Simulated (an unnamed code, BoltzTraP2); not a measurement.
# Band extrema and thermoelectric coefficients of LaAs (invented, zincblende type), part 3 of 3

How do electrons and holes move in LaAs (invented, zincblende type)? Find the band edges, their curvature and the transport coefficients against doping.

unnamed code; DFT PBE, scalar-relativistic, plane waves, PAW.

So far, gap on the ground-state mesh (eV): step 2 (a first look on a coarse mesh) 1.18; step 3 (relaxing cell and atoms, k-mesh 6×6×6, smearing width 0.02 eV) 1.47; step 4 (relaxing cell and atoms, k-mesh 8×8×8, smearing width 0.02 eV) 1.45; step 9 (k-mesh 8×8×8, smearing width 0.01 eV, other band count) 1.45.

### Step 11. BoltzTraP2

A public code on the same bands checks the own sums.

This step: DFT PBE, scalar-relativistic, plane waves, PAW; rigid bands, constant relaxation time (BoltzTraP2 26.3.1).

Started as:

```bash
$ btp2 -vv -n 2 interpolate -m 3 -e -0.1 -E 0.1 boltztrap.boltztrap
$ btp2 -vv -n 2 integrate interpolation.bt2 200:900:200
```

Numbers of over 12 decimals in the logs are rounded to 6 here.

The log of the run:

```text
[... loader messages cut ...]
INFO    │ successfully loaded a VASP calculation
INFO    │ Fermi energy: 0.252000
INFO    │ Number of independent second-order linear response tensors: 1
INFO    │ Nvalence (before BANDANA) = 26.0
INFO    │ BANDANA output
INFO    │ 10 0.157374 0.186762 True
INFO    │ 11 0.183208 0.224706 True
INFO    │ 12 0.183208 0.225414 True
INFO    │ 13 0.278585 0.308333 True
INFO    │ 14 0.306883 0.318782 True
INFO    │ 15 0.314146 0.319590 True
INFO    │ 16 0.314843 0.320287 True
INFO    │ 17 0.319691 0.323812 True
INFO    │ 18 0.322197 0.324984 True
INFO    │ 19 0.323812 0.327012 True
INFO    │ 20 0.325140 0.351488 True
INFO    │ Nvalence (after BANDANA chops off low and high lying bands) = 6.0
INFO    │ there are 145 irreducible k points in the input
INFO    │ 435 irreducible k points have been requested
INFO    │ 48 unique rotations
INFO    │ 20880 total k points in the sphere
INFO    │ 556 irreducible k points have been generated
INFO    │ the interpolation took 0.149 s
INFO    │ about to save the results to <dir>
INFO    │ saving the results took 0.0574 s
INFO    │ successfully loaded a BT2 calculation
INFO    │ Fermi energy: 0.252000
INFO    │ sucessfully loaded interpolation.bt2
INFO    │ rebuilding the bands took 0.979 s
INFO    │ computing the DOS took 0.774 s
INFO    │ smoothing the DOS took 0.00102 s
INFO    │ Temperatures: [200. 400. 600. 800.]
INFO    │ Fermi level from DFT: 0.252000
INFO    │ Refined Fermi level: 0.252006
INFO    │ Intrinsic chemical potential for each T: [0.25200556 0.25200556 0.25200556 0.25200556]
INFO    │ Chemical potentials: [0.1806439  0.18096036 0.18127682 0.18159328 0.18190974 0.1822262
INFO    │  ...
INFO    │ computing the FD moments took 0.219 s
INFO    │ trace output file: interpolation.trace
INFO    │ conductivity/seebeck output file: interpolation.condtens
INFO    │ Hall coefficient output file: interpolation.halltens
INFO    │ JSON output file: interpolation.btj
```

The job ended after 8 s (2 threads of Intel Xeon Platinum 8488C (Sapphire Rapids), shared host; peak memory 0.49 GiB; 9.2 s of CPU time).

Resolved: 1.6 or more steps of the interpolation mesh to the thermal or Fermi wavevector, and some 400 points in the thermal shell; interpolated between the rows of .condtens and .halltens to the stated doping; x, y and z agree. Transport, by row, the first 40 of 48 rows:

```tsv
T (K)	doping (cm^-3, + holes)	mu - E_VBM (eV)	S x (uV/K)	sigma/tau x (1/(Ω m s))	kappa_e/tau x (W/(m K s))	R_H xyz, B along z (cm³/C)	resolved by the mesh
200	-1.00e21	1.48	-135.7	1.83e19	6.21e13	-0.00402	no
200	-3.00e20	1.449	-232.4	5.74e18	1.81e13	-0.0136	yes
200	-1.00e20	1.427	-324.7	1.94e18	5.97e12	-0.0409	yes
200	-3.00e19	1.405	-427.5	5.83e17	1.79e12	-0.136	yes
200	-1.00e19	1.386	-521.9	1.95e17	5.94e11	-0.409	yes
200	-1.00e18	1.346	-720.1	1.95e16	5.92e10	-4.09	yes
200	1.00e18	0.0968	683.2	2.76e16	8.76e10	4.85	yes
200	1.00e19	0.0569	485	2.76e17	8.80e11	0.485	yes
200	3.00e19	0.0375	390.8	8.25e17	2.65e12	0.162	yes
200	1.00e20	0.0152	288.6	2.73e18	8.90e12	0.0487	yes
200	3.00e20	-0.0085	197.9	8.10e18	2.73e13	0.0163	yes
200	1.00e21	-0.0469	103.1	2.66e19	9.95e13	0.00484	no
400	-1.00e21	1.461	-189	1.72e19	1.01e14	-0.00393	yes
400	-3.00e20	1.41	-291.9	5.28e18	2.91e13	-0.0133	yes
400	-1.00e20	1.37	-386.3	1.77e18	9.59e12	-0.0399	yes
400	-3.00e19	1.327	-489.9	5.33e17	2.87e12	-0.133	yes
400	-1.00e19	1.289	-584.6	1.78e17	9.54e11	-0.399	yes
400	-1.00e18	1.21	-782.9	1.78e16	9.49e10	-3.99	yes
400	1.00e18	0.225	749.5	2.63e16	1.51e11	4.87	yes
400	1.00e19	0.1455	551.1	2.63e17	1.52e12	0.487	yes
400	3.00e19	0.1072	456.5	7.88e17	4.58e12	0.162	yes
400	1.00e20	0.0642	353	2.62e18	1.54e13	0.0487	yes
400	3.00e20	0.0222	259	7.83e18	4.69e13	0.0162	yes
400	1.00e21	-0.0347	157.6	2.56e19	1.67e14	0.00487	yes
600	-1.00e21	1.436	-216.8	1.67e19	1.35e14	-0.00383	yes
600	-3.00e20	1.364	-321.1	5.08e18	3.90e13	-0.0129	yes
600	-1.00e20	1.304	-416	1.70e18	1.29e13	-0.0388	yes
600	-3.00e19	1.241	-519.8	5.11e17	3.85e12	-0.129	yes
600	-1.00e19	1.184	-614.5	1.70e17	1.28e12	-0.388	yes
600	-1.00e18	1.065	-812.8	1.70e16	1.28e11	-3.88	yes
600	1.00e18	0.3632	784.4	2.52e16	2.07e11	4.92	yes
600	1.00e19	0.244	586.1	2.52e17	2.08e12	0.492	yes
600	3.00e19	0.1868	491.4	7.56e17	6.24e12	0.164	yes
600	1.00e20	0.1232	387.7	2.52e18	2.09e13	0.0492	yes
600	3.00e20	0.0624	293.2	7.52e18	6.35e13	0.0164	yes
600	1.00e21	-0.0141	190.3	2.46e19	2.21e14	0.00494	yes
800	-1.00e21	1.407	-234.3	1.63e19	1.62e14	-0.00374	yes
800	-3.00e20	1.313	-339.2	4.94e18	4.72e13	-0.0126	yes
800	-1.00e20	1.235	-434.2	1.65e18	1.56e13	-0.0378	yes
800	-3.00e19	1.151	-538	4.96e17	4.67e12	-0.126	yes
```

Where its mesh resolves the carriers it lies within 1 µV/K of the own sums, in the mean over directions.

### Step 12. Summary of results

| Property | Result |
| --- | --- |
| gap | 1.447 eV, direct |
| valence-band maximum | W |
| conduction-band minimum | W |
| electron masses (mₑ) | 1.02, 1.02, 4.58 |
| electron valleys | 6 |
| hole masses (mₑ) | 0.7, 0.7, 17 |
| hole valleys | 6 |
| Seebeck coefficient at 300 K, n-type 1e19 cm⁻³ (x, y, z) | -560, -560, -560 µV/K |
| Seebeck coefficient at 300 K, p-type 1e19 cm⁻³ (x, y, z) | 526, 526, 526 µV/K |

LaAs (invented, zincblende type) has a direct gap of 1.45 eV at this level, from W to W, with conductivity masses of 1.4 mₑ (from the curvature) for electrons and 1.0 mₑ for holes. The conduction valley is strongly anisotropic: its heaviest mass is 4.5 times its lightest. A second conduction valley lies only 0.017 eV higher, about kT at 300 K or less and within the error of the functional, so it shares the electrons and the place of the minimum is not settled. At 1e20 cm⁻³ and 300 K the power factor over τ is larger for holes, by a factor of 1.2; equal relaxation times are assumed, which favours heavy bands. At low doping and high temperature, carriers excited across this gap cut the Seebeck coefficient and raise the Lorenz number. BoltzTraP2 and the finer own interpolation differ by 0 µV/K in the median over 12 shared points, 0 at most. Between 1e17 and 1e18 cm⁻³ the Seebeck coefficient of holes falls by 198 µV/K, the (k/e) ln 10 = 198 µV/K a decade of a non-degenerate gas. At 300 K and 1e18 cm⁻³ the holes give a Lorenz number of 1.48e-8 V²/K², against 1.86e-8 for one parabolic band: bands that are flat along one direction or narrow against kT pull it down (1.49e-8 in two dimensions). At 300 K and 1e18 cm⁻³ the electrons give a Lorenz number of 1.39e-8 V²/K², against 1.86e-8 for one parabolic band: bands that are flat along one direction or narrow against kT pull it down (1.49e-8 in two dimensions). Semilocal functionals usually give gaps that are too small, and light masses that are too light along with them. Spin–orbit coupling is left out, which can shift and split bands of the heavier elements. The structure was built on a prototype and is not known to exist; its stability against other structures was not tested.

[Launcher and loader lines and one remark on files are left out of these logs.]

[Logs are printed without paths, hosts, clocks, repeated set-up lines and the standing remarks that a program may print on its own settings, such as how far it seeks lower states.]

[Hosts, paths, dates, database ids (printed as entryN), source tags and the programs' standing remarks are cut or masked in the printed files.]
